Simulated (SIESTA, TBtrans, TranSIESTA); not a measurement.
# Green-function transport: 4 layers of MgO(001) between Au(100) leads (partly relaxed at zero bias, lead layers held), part 2 of 4

Which level of theory is enough for the transmission of 4 layers of MgO(001) between Au(100) leads (partly relaxed at zero bias, lead layers held)? The current runs along the third cell vector; the first and last atoms are layers of the leads.

SIESTA 5.4.2, TranSIESTA 5.4.2 and TBtrans 5.4.2; PBE, numerical atomic orbitals (DZP), PseudoDojo norm-conserving files converted to PSML; periodic bulk run (the session's first sound run).

So far. Step 2 (Relaxation with the leads held): One of the self-consistent cycles on the way hit its cap; the geometry one move past that of the least force is carried on. Step 3 (One principal layer of the lead): SIESTA lists orbital radii in bohr. The longest on the lead's atoms, 6.13 bohr, is 3.24 Å, so two such orbitals overlap up to 6.49 Å; the nearest atoms of layers two apart are 10.63 Å apart. The projectors of the pseudopotentials let the Hamiltonian reach a little farther than the overlap.

## (4) Self-consistent junction, 0 V

This step: PBE, numerical atomic orbitals (DZP), PseudoDojo norm-conserving files converted to PSML; open system by non-equilibrium Green functions (TranSIESTA 5.4.2).

System of this step: 4 layers of MgO(001) between Au(100) leads as built, then partly relaxed. The cell holds 20 atoms: 12 Au, 4 O and 4 Mg. Its edges and angles: a = 2.949 Å, b = 2.949 Å, c = 34.495 Å, α = 90.0°, β = 90.0°, γ = 90.0°. Regions: left electrode layer, 4 atoms (4 Au); scattering region, 12 atoms (4 Au, 4 O and 4 Mg); right electrode layer, 4 atoms (4 Au). The structure's axis is c.

Now the junction itself. A periodic cycle gives a start, then the density is found from Green functions with open boundaries, summed on a complex contour that starts below the deepest valence shell.

Input file DEV.fdf:

```
SystemLabel DEV
NumberOfAtoms 20
NumberOfSpecies 3
%block ChemicalSpeciesLabel
  1 79 Au
  2 8 O
  3 12 Mg
%endblock ChemicalSpeciesLabel
LatticeConstant 1.0 Ang
%block LatticeVectors
  2.948635 0.000000 0.000000
  0.000000 2.948635 0.000000
  0.000000 0.000000 34.495000
%endblock LatticeVectors
AtomicCoordinatesFormat Ang
%block AtomicCoordinatesAndAtomicSpecies
  0.000000 0.000000 1.042500 1
  1.474318 1.474318 3.127500 1
  0.000000 0.000000 5.212500 1
  1.474318 1.474318 7.297500 1
  0.000002 0.000002 9.343119 1
  1.474317 1.474317 11.353540 1
  1.474319 1.474319 13.956898 2
  0.000007 0.000007 13.821785 3
  0.000004 0.000004 16.135297 2
  1.474318 1.474317 16.155972 3
  1.474313 1.474313 18.361932 2
  0.000002 0.000002 18.334854 3
  0.000002 0.000002 20.541870 2
  1.474322 1.474322 20.671877 3
  0.000002 0.000002 23.141924 1
  1.474321 1.474321 25.152017 1
  0.000000 0.000000 27.197500 1
  1.474318 1.474318 29.282500 1
  0.000000 0.000000 31.367500 1
  1.474318 1.474318 33.452500 1
%endblock AtomicCoordinatesAndAtomicSpecies
XC.Functional GGA
XC.Authors PBE
PAO.BasisSize DZP
PAO.EnergyShift 0.01 Ry
PAO.SplitNorm 0.15
Mesh.Cutoff 300 Ry
ElectronicTemperature 300 K
Spin non-polarized
MaxSCFIterations 200
SCF.MustConverge true
SCF.DM.Tolerance 0.002
SCF.H.Tolerance 0.03 eV
TS.SCF.DM.Tolerance 0.0001
TS.SCF.H.Tolerance 2.205e-04 Ry
SCF.Mixer.Method Pulay
SCF.Mixer.Weight 0.05
SCF.Mixer.History 10
WriteMullikenPop 1
%block kgrid.MonkhorstPack
  10 0 0 0.0
  0 10 0 0.0
  0 0 2 0.0
%endblock kgrid.MonkhorstPack
%block TS.Elecs
  Left
  Right
%endblock TS.Elecs
%block TS.Elec.Left
  HS ELEC.TSHS
  DM-init bulk
  chemical-potential Left
  semi-inf-direction -A3
  electrode-position 1
  bulk true
  Eta 0.0001 eV
  Out-of-core true
  tbt.Out-of-core false
%endblock TS.Elec.Left
%block TS.Elec.Right
  HS ELEC.TSHS
  DM-init bulk
  chemical-potential Right
  semi-inf-direction +A3
  electrode-position end -1
  bulk true
  Eta 0.0001 eV
  Out-of-core true
  tbt.Out-of-core false
%endblock TS.Elec.Right
%block TS.ChemPots
  Left
  Right
%endblock TS.ChemPots
%block TS.ChemPot.Left
  mu V/2
  contour.eq
    begin
      C-Left
      T-Left
    end
%endblock TS.ChemPot.Left
%block TS.Contour.C-Left
  part circle
  from -130.0 eV + V/2 to -10 kT + V/2
  points 40
  method g-legendre
%endblock TS.Contour.C-Left
%block TS.Contour.T-Left
  part tail
  from prev to inf
  points 10
  method g-fermi
%endblock TS.Contour.T-Left
%block TS.ChemPot.Right
  mu -V/2
  contour.eq
    begin
      C-Right
      T-Right
    end
%endblock TS.ChemPot.Right
%block TS.Contour.C-Right
  part circle
  from -130.0 eV - V/2 to -10 kT - V/2
  points 40
  method g-legendre
%endblock TS.Contour.C-Right
%block TS.Contour.T-Right
  part tail
  from prev to inf
  points 10
  method g-fermi
%endblock TS.Contour.T-Right
TS.Elecs.Neglect.Principal true
TS.Contours.Eq.Pole 2.5 eV
%block TS.Contours.nEq
  neq
%endblock TS.Contours.nEq
%block TS.Contour.nEq.neq
  part line
  from -|V|/2 - 5 kT to |V|/2 + 5 kT
  delta 0.02 eV
  method mid-rule
%endblock TS.Contour.nEq.neq
Diag.ParallelOverK true
SaveElectrostaticPotential true
DM.UseSaveDM true
SolutionMethod transiesta
TS.Voltage 0 eV
TS.SCF.dQ.Converge false
TS.Contours.nEq.Eta 0.005 eV
```

Launch:

```console
$ OMP_NUM_THREADS=1 mpirun -n 8 siesta DEV.fdf > dzp.scf0.out
```

Output:

```text
[set-up: chosen lines alone; mixer, timer, moment and ruler lines and repeats of a warning are left out throughout]
                           *  WELCOME TO SIESTA  *
reinit: Reading from file DEV.fdf
reinit: System Label: DEV
Semicore shell(s) with  8 electrons included in the valence for Au
Semicore shell(s) with  8 electrons included in the valence for Mg
# WARNING: This information might be incomplete!
siesta: System type = bulk
initatomlists: Number of atoms, orbitals, and projectors:     20   316   384
redata: Spin configuration                          = none
redata: Mesh Cutoff                                 =   300.0000 Ry
redata: Max. number of SCF Iter                     =      200
Total number of electrons:   292.000000
siesta: k-grid: Number of k-points = 116
Electrode: Left has very few k-points in the semi-infinite direction, at least 20 is recommended.
ts: Voltage                                         =    0.0000 Volts
ts: Electronic temperature                          =  300.000000 K
ts: Solution method                                 =    BTD
ts:           >> Electrodes <<
ts: >> Left
ts:   Semi-infinite direction for electrode         = negative wrt. E3
ts:   Chemical shift                                =    0.000000 eV
ts:   Electronic temperature                        =  300.000000 K
ts:   Bulk H, S in electrode region                 =    T
ts: >> Right
ts:   Semi-infinite direction for electrode         = positive wrt. E3
ts:   Chemical shift                                =    0.000000 eV
ts:   Electronic temperature                        =  300.000000 K
ts:   Bulk H, S in electrode region                 =    T
ts:            >> Residual contour <<
ts:    Number of poles                              =   16
ts:          >> Equilibrium contour <<
 Left principal cell is perfect!
 Right principal cell is perfect!
Attempting to read DM, EDM from TSDE file... Failed...
Attempting to read DM from file... Failed...
transiesta: Initialization run using siesta
InitMesh: MESH = 32 x 32 x 360 = 368640
InitMesh: Mesh cutoff (required, used) =   300.000   301.020 Ry
[...]
iscf     Eharris(eV)        E_KS(eV)     FreeEng(eV)     dDmax    Ef(eV) dHmax(eV)
   scf:    1   -55916.137462   -56403.442725   -56403.453891  1.722551  0.177332220.701413
   scf:    2   -50102.172024   -54701.286135   -54701.318186  4.850134  4.244471636.580187
   scf:    3   -56248.563496   -56590.430798   -56590.448329  5.002832 -0.255205 81.596274
   scf:    4   -56627.062784   -56615.988126   -56616.006941  0.240731 -0.157276 39.827766
   scf:    5   -56619.301583   -56622.384305   -56622.403229  0.095099 -0.204821 26.704852
   scf:    6   -56637.620236   -56632.233401   -56632.246293  0.126173 -0.395199 17.731690
   scf:    7   -56629.086838   -56636.788338   -56636.797540  0.332295 -1.247986 55.789745
   scf:    8   -56648.258355   -56648.443651   -56648.456936  0.265607 -2.002884  5.652307
   scf:    9   -56649.093357   -56648.868147   -56648.881083  0.062231 -2.218861  4.596247
   scf:   10   -56648.911341   -56648.899406   -56648.912429  0.024316 -2.251983  4.126792
   scf:   11   -56648.993442   -56648.966090   -56648.979354  0.013599 -2.231016  0.831115
   scf:   12   -56648.909341   -56648.960670   -56648.974153  0.026413 -2.285381  1.364842
   scf:   13   -56648.977297   -56648.977228   -56648.990533  0.011706 -2.279803  1.294989
   scf:   14   -56648.965451   -56648.981952   -56648.995342  0.017003 -2.247341  1.393242
   scf:   15   -56648.984653   -56648.983844   -56648.997270  0.003903 -2.250417  1.124394
   scf:   16   -56648.988533   -56648.986578   -56648.999984  0.002270 -2.254941  0.676679
   scf:   17   -56648.988135   -56648.987814   -56649.001177  0.002517 -2.263653  0.138971
   scf:   18   -56648.988219   -56648.988061   -56649.001419  0.001272 -2.260842  0.055956
   scf:   19   -56648.988140   -56648.988116   -56649.001460  0.000855 -2.262182  0.024264
SCF Convergence by DM+H criterion
max |DM_out - DM_in|         :     0.0008554848
max |H_out - H_in|      (eV) :     0.0242636914
SCF cycle converged after 19 iterations
[...]
*  WELCOME TO TRANSIESTA  *
[...]
transiesta: Initializing bulk DM in electrodes.
[...]
transiesta: Charge distribution, target =    292.00000
Total charge                  [Q]  :    292.01395
Device                        [D]  :    139.42585
Left                          [E1] :    75.42801
Left                 / device [C1] :     0.58015
Right                         [E2] :    75.42801
Right                / device [C2] :     0.57993
Other                         [O]  :      0.57199
Excess charge                [dQ]  :  1.39467E-02
ts-q:         D        E1        C1        E2        C2         dQ
ts-q:   139.544    75.428     0.703    75.428     0.699  0.374E+00
[...]
iscf     Eharris(eV)        E_KS(eV)     FreeEng(eV)     dDmax    Ef(eV) dHmax(eV)
ts-scf:    1   -66428.387488   -66426.170219   -66426.170219  0.118830 -2.262182  6.338194
ts-q:   139.242    75.428     0.571    75.428     0.595 -0.164E+00
ts-scf:    2   -66413.599578   -66421.204793   -66421.204793  0.211985 -2.262182  7.379833
[... further lines left out ...]
ts-q:   139.413    75.428     0.585    75.428     0.586  0.110E-01
ts-scf:    7   -66422.294181   -66422.199357   -66422.199357  0.004110 -2.262182  0.318447
ts-q:   139.429    75.428     0.587    75.428     0.585  0.288E-01
ts-scf:    8   -66422.491152   -66422.351127   -66422.351127  0.007842 -2.262182  0.435099
ts-q:   139.425    75.428     0.587    75.428     0.585  0.255E-01
ts-scf:    9   -66422.350144   -66422.349943   -66422.349943  0.001324 -2.262182  0.274737
ts-q:   139.399    75.428     0.573    75.428     0.578 -0.229E-01
ts-scf:   10   -66421.554044   -66421.956762   -66421.956762  0.017607 -2.262182  1.108193
ts-q:   139.409    75.428     0.580    75.428     0.583  0.152E-03
ts-scf:   11   -66422.479933   -66422.222582   -66422.222582  0.007303 -2.262182  0.530081
ts-q:   139.412    75.428     0.583    75.428     0.585  0.844E-02
ts-scf:   12   -66422.400760   -66422.313074   -66422.313074  0.002705 -2.262182  0.322635
ts-q:   139.416    75.428     0.584    75.428     0.585  0.129E-01
ts-scf:   13   -66422.378286   -66422.346497   -66422.346497  0.001683 -2.262182  0.166783
ts-q:   139.418    75.428     0.585    75.428     0.585  0.171E-01
ts-scf:   14   -66422.429943   -66422.389076   -66422.389076  0.001648 -2.262182  0.016124
ts-q:   139.421    75.428     0.587    75.428     0.586  0.216E-01
ts-scf:   15   -66422.475959   -66422.433504   -66422.433504  0.001740 -2.262182  0.137286
ts-q:   139.419    75.428     0.586    75.428     0.585  0.179E-01
ts-scf:   16   -66422.355869   -66422.394048   -66422.394048  0.001376 -2.262182  0.012032
ts-q:   139.419    75.428     0.585    75.428     0.585  0.176E-01
ts-scf:   17   -66422.386758   -66422.390339   -66422.390339  0.000132 -2.262182  0.000960
ts-q:   139.419    75.428     0.586    75.428     0.585  0.176E-01
ts-scf:   18   -66422.389562   -66422.389962   -66422.389962  0.000039 -2.262182  0.001373
SCF Convergence by DM+H criterion
max |DM_out - DM_in|         :     0.0000389911
max |H_out - H_in|      (eV) :     0.0013730656
     Q(TS) - Q(dev)          :     0.0176412709
SCF cycle converged after 18 iterations
[...]
siesta: E_KS(eV) =           -56648.9568
[...]
Max    1.116357    constrained
[...]
Max    1.116357    constrained
[...]
transiesta: Charge distribution, target =    292.00000
Total charge                  [Q]  :    292.01764
Device                        [D]  :    139.41869
Left                          [E1] :    75.42801
Left                 / device [C1] :     0.58550
Right                         [E2] :    75.42801
Right                / device [C2] :     0.58544
Other                         [O]  :      0.57199
Excess charge                [dQ]  :  1.76413E-02
[...]
siesta: Final energy (eV):
siesta:  Band Struct. =   -9621.995532
siesta:       Kinetic =   18769.112172
siesta:       Hartree =   19267.980232
siesta:         Edftu =       0.000000
siesta:       Eso     =       0.000000
siesta:    Ext. field =       0.000000
siesta:         Exch. =   -9255.956752
siesta:         Corr. =    -570.892930
siesta:     Bulk bias =       0.000000
siesta:   Exch.-corr. =   -9826.849682
siesta:  Ion-electron =  -59186.534966
siesta:       Ion-ion =  -25672.664552
siesta:       Ekinion =       0.000000
siesta: D3 dispersion =       0.000000
siesta:         Total =  -56648.956797
ts:         E-dN  =       0.000000
ts:     Band Stru =   -4523.619171
ts:       Kinetic =    9535.155920
ts:      Ion-elec =  -59726.011880
ts:         Total =  -66422.389962
siesta:         Fermi =      -2.262182
siesta: Atomic forces (eV/Ang):
siesta:      1    0.000002    0.000002   -0.000044
siesta:      2   -0.000001   -0.000001   -0.007275
siesta:      3    0.000002    0.000002   -0.023479
siesta:      4   -0.000009   -0.000009    0.920490
siesta:      5    0.000004    0.000004   -1.112681
siesta:      6    0.000008    0.000007   -0.030833
siesta:      7    0.000037    0.000038   -0.271560
siesta:      8   -0.000077   -0.000078    0.587015
siesta:      9   -0.000030   -0.000033    0.061441
siesta:     10    0.000022    0.000030   -0.089051
siesta:     11    0.000061    0.000064   -0.076065
siesta:     12   -0.000042   -0.000045    0.098011
siesta:     13    0.000019    0.000020    0.259678
siesta:     14   -0.000043   -0.000044   -0.590786
siesta:     15    0.000004    0.000003    0.024088
siesta:     16    0.000011    0.000011    1.116357
siesta:     17   -0.000012   -0.000012   -0.922316
siesta:     18   -0.000000   -0.000000    0.022768
siesta:     19    0.000002    0.000002    0.007275
siesta:     20   -0.000000   -0.000000    0.000045
siesta: ----------------------------------------
siesta:    Tot   -0.000044   -0.000042   -0.026923
[...]
WARNING: BASIS_ENTHALPY and BASIS_HARRIS_ENTHALPY files are deprecated. They will be removed in future releases.
[...]
Mulliken Atomic Populations:
Atom #   charge [q] valence [e]  Species
     1    -0.000000   19.000000  Au
     2     0.000000   19.000000  Au
     3     0.000399   18.999601  Au
     4    -0.007156   19.007156  Au
     5     0.006109   18.993891  Au
     6     0.032818   18.967182  Au
     7    -0.782599    6.782599  O
     8     0.739487    9.260513  Mg
     9    -0.894987    6.894987  O
    10     0.895241    9.104759  Mg
    11    -0.894036    6.894036  O
    12     0.894816    9.105184  Mg
    13    -0.780930    6.780930  O
    14     0.741125    9.258875  Mg
    15     0.032868   18.967132  Au
    16     0.005931   18.994069  Au
    17    -0.007117   19.007117  Au
    18     0.000390   18.999610  Au
    19    -0.000000   19.000000  Au
    20     0.000000   19.000000  Au
--------------------
 Total    -0.017641
[...]
Job completed
Job completed
```

Run time: 1.8 min. Hardware: 8 MPI ranks of Arm Neoverse V2, shared host; peak memory 1.6 GiB.

Numbers from this step:

| Item | Value |
| --- | --- |
| orbitals | 316 |
| excess charge of the open region | 0.0176 e |

The open region is not held to a fixed charge; it ends 0.018 electron over neutrality, which is small. The largest force on an atom between the electrode layers and over 3 Å from them is 0.59 eV/Å.

[end of part 2 of 4]

[Logs are printed without paths, hosts, clocks, repeated set-up lines and the standing remarks that a program may print on its own settings, such as how far it seeks lower states.]

[Hosts, paths, dates, database ids (printed as entryN), source tags and the programs' standing remarks are cut or masked in the printed files.]

[The hand estimate by Mott's formula is printed only where it lies within 25 % of the full integral.]
